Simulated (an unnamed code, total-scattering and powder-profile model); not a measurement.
**The PDF of SbPb2**

Space group I4/mmm (no. 139), a = 4.6940 Å, c = 16.6984 Å.

```csv
site,atom,x,y,z
4c,Pb,0,1/2,0
4e,Pb,1/2,1/2,0.3295
4e,Sb,1/2,1/2,0.1428
```

A made-up structure: cell and coordinates come from a PBEsol relaxation of a made-up starting structure.

G(r) = 4πr[ρ(r) − ρ₀] is calculated in real space: each pair gives a Gaussian of variance (Ui + Uj)(1 − δ₂/r² + Qbroad²r²) and weight bi bj/⟨b⟩², damped by exp(−(Qdamp r)²/2) and cut at Qmax. Settings: neutron weights, Uiso Pb 0.0076, Sb 0.0098 Å², Qmax 25 Å⁻¹, Qdamp 0.006 Å⁻¹, Qbroad 0 Å⁻¹, δ₂ 0 Å², r up to 10.0 Å.

Predict G(r) up to 10 Å.

| maximum (Å) | G (Å⁻²) | heaviest pairs near it |
| --- | --- | --- |
| 3.34 | 4.3 | Pb–Sb 3.118 to 3.351 Å, 4.5 per Pb on average; Pb–Pb 3.319 Å, 2 per Pb on average |
| 4.25 | -0.4 | Pb–Pb 4.251 Å, 2 per Pb on average |

Weights bi bj/⟨b⟩² an atom pair: Pb–Pb 1.34, Pb–Sb 0.79, Sb–Sb 0.47.

Maxima of clear prominence from the shortest distance on, r in Å (G in Å⁻²): 3.34 (4.3), 4.25 (-0.4), 4.70 (1.1), 5.95 (4.3), 6.61 (-0.2), 7.50 (4.7), 8.95 (5.1).

| r (Å) | G (Å⁻²) |
| --- | --- |
| 0.90 | -0.37 |
| 1.05 | -0.43 |
| 1.20 | -0.49 |
| 1.35 | -0.55 |
| 1.50 | -0.62 |
| 1.65 | -0.68 |
| 1.80 | -0.73 |
| 1.95 | -0.80 |
| 2.10 | -0.86 |
| 2.25 | -0.92 |
| 2.40 | -0.98 |
| 2.55 | -1.04 |
| 2.70 | -1.11 |
| 2.85 | -1.10 |
| 3.00 | -0.71 |
| 3.15 | 1.12 |
| 3.30 | 4.16 |
| 3.45 | 2.91 |
| 3.60 | 1.69 |
| 3.75 | 1.27 |
| 3.90 | -0.84 |
| 4.05 | -1.25 |
| 4.20 | -0.48 |
| 4.35 | -0.72 |
| 4.50 | -0.79 |
| 4.65 | 0.93 |
| 4.80 | 0.42 |
| 4.95 | -1.31 |
| 5.10 | -1.95 |
| 5.25 | -2.13 |
| 5.40 | -1.91 |
| 5.55 | -0.61 |
| 5.70 | 1.37 |
| 5.85 | 3.35 |
| 6.00 | 4.04 |
| 6.15 | 0.72 |
| 6.30 | -0.87 |
| 6.45 | -0.83 |
| 6.60 | -0.20 |
| 6.75 | -1.13 |
| 6.90 | -2.52 |
| 7.05 | -2.69 |
| 7.20 | -1.31 |
| 7.35 | 2.60 |
| 7.50 | 4.66 |
| 7.65 | 2.57 |
| 7.80 | 0.34 |
| 7.95 | 0.00 |
| 8.10 | -1.65 |
| 8.25 | -2.37 |
| 8.40 | -2.80 |
| 8.55 | -2.84 |
| 8.70 | -0.75 |
| 8.85 | 3.48 |
| 9.00 | 4.75 |
| 9.15 | 1.06 |
| 9.30 | -1.02 |
| 9.45 | -1.63 |
| 9.60 | -2.27 |
| 9.75 | -2.27 |
| 9.90 | 0.76 |

Cost of the run (unnamed code, cell relaxation, PBEsol, SbPb2, 6 atoms, k-mesh 8×8×8, cutoff 420 eV): 11 s of wall time on 4 threads of AMD EPYC 9B45 (Zen 5), shared host.

[Logs are printed without paths, hosts, clocks, repeated set-up lines and the standing remarks that a program may print on its own settings, such as how far it seeks lower states.]

[A formula made up here can match a known compound.]
